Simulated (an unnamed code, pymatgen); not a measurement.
## From a powder pattern to the unit cell

The list is the powder pattern of one crystalline phase, taken with neutrons of λ = 1.225 Å. Its formula is YSI. Its calculated density is 4.21 g/cm³.

Simulated with pymatgen: kinematic powder neutron diffraction, constant wavelength, bound coherent scattering lengths of natural elements, Lorentz factor 1/(sin² θ cos θ), nuclear scattering alone; isotropic B of 0.59 Å² (I), 0.46 Å² (Y) and 0.83 Å² (S). In this Laue class inequivalent planes fall at the same angle; a line is named by one strong member, which may differ between radiations. Listed are lines of intensity 0.1 or more between 0° and 40°.

| 2θ (°) | d (Å) | I |
| --- | --- | --- |
| 6.225 | 11.2806 | 54.4 |
| 12.468 | 5.6403 | 16.9 |
| 18.301 | 3.8515 | 0.6 |
| 18.656 | 3.7788 | 51.3 |
| 18.749 | 3.7602 | 2.9 |
| 20.017 | 3.5243 | 4.6 |
| 20.981 | 3.3640 | 93.7 |
| 23.368 | 3.0244 | 25.4 |
| 24.750 | 2.8581 | 28.4 |
| 25.088 | 2.8202 | 21.1 |
| 27.802 | 2.5494 | 12.7 |
| 29.448 | 2.4099 | 47.6 |
| 31.505 | 2.2561 | 1.6 |
| 31.764 | 2.2382 | 100.0 |
| 32.400 | 2.1954 | 12.1 |
| 32.928 | 2.1612 | 36.2 |
| 34.245 | 2.0804 | 13.7 |
| 34.748 | 2.0512 | 7.0 |
| 36.904 | 1.9352 | 0.1 |
| 37.091 | 1.9257 | 13.2 |
| 37.140 | 1.9233 | 4.6 |
| 37.832 | 1.8894 | 1.2 |
| 38.026 | 1.8801 | 9.1 |
| 38.379 | 1.8634 | 28.5 |
| 38.523 | 1.8567 | 8.3 |
| 39.808 | 1.7991 | 9.1 |

Find the lattice, the cell and the symmetry.

The lines index on hexagonal axes, where 1/d² = 4(h² + hk + k²)/(3a²) + l²/c². Least squares over the listed lines gives 4/(3a²) = 0.066539 and 1/c² = 0.000873 Å⁻².

```
2θ (°)  1/d² obs     hkl  1/d² calc
 6.225   0.00786     003    0.00786
12.468   0.03143     006    0.03143
18.301   0.06741     101    0.06741
18.656   0.07003     012    0.07003
18.749   0.07072     009    0.07073
20.017   0.08051     104    0.08051
20.981   0.08836     015    0.08837
23.368   0.10932     107    0.10932
24.750   0.12242     018    0.12242
25.088   0.12574  0 0 12    0.12573
27.802   0.15385  1 0 10    0.15385
29.448   0.17219  0 1 11    0.17219
31.505   0.19646  0 0 15    0.19646
31.764   0.19962     110    0.19962
32.400   0.20748     113    0.20748
32.928   0.21411  1 0 13    0.21410
34.245   0.23105     116    0.23105
34.748   0.23768  0 1 14    0.23768
```

(The table shows the first 18 lines; the rest index alike.) Cell: a = 4.4764 Å, c = 33.8418 Å; volume 587.3 Å³.

All indices obey -h+k+l=3n, so the lattice is rhombohedrally centred (R). The space group sets no further condition on zones or rows. Absences alone leave R3, R-3, R32, R3m and R-3m; intensities must choose among them.

Z = ρV/(1.6605 M) = 4.21 × 587.3/(1.6605 × 247.88) = 6.01, so Z = 6.

The structure behind the pattern is YSI in R-3m (no. 166):

| site | atom | x | y | z |
| --- | --- | --- | --- | --- |
| 6c | I | 2/3 | 1/3 | 0.9448 |
| 6c | Y | 0 | 0 | 0.7809 |
| 6c | S | 0 | 0 | 0.8637 |

The structure is made up (other elements in a known structure type) and was relaxed with DFT (r2SCAN) in that symmetry; it need not be stable.

Run times and hardware (YSI), all on 4 threads of Arm Neoverse V1, shared host:

| program | run | level | atoms | k-mesh | cutoff | wall time |
| --- | --- | --- | --- | --- | --- | --- |
| pymatgen | neutron powder pattern | – | – | – | – | 1.5 s |
| unnamed code | cell relaxation | r2SCAN | 6 | 6×6×6 | 500 eV | 2 min |

[Logs are printed without paths, hosts, clocks, repeated set-up lines and the standing remarks that a program may print on its own settings, such as how far it seeks lower states.]

[A formula made up here can match a known compound.]
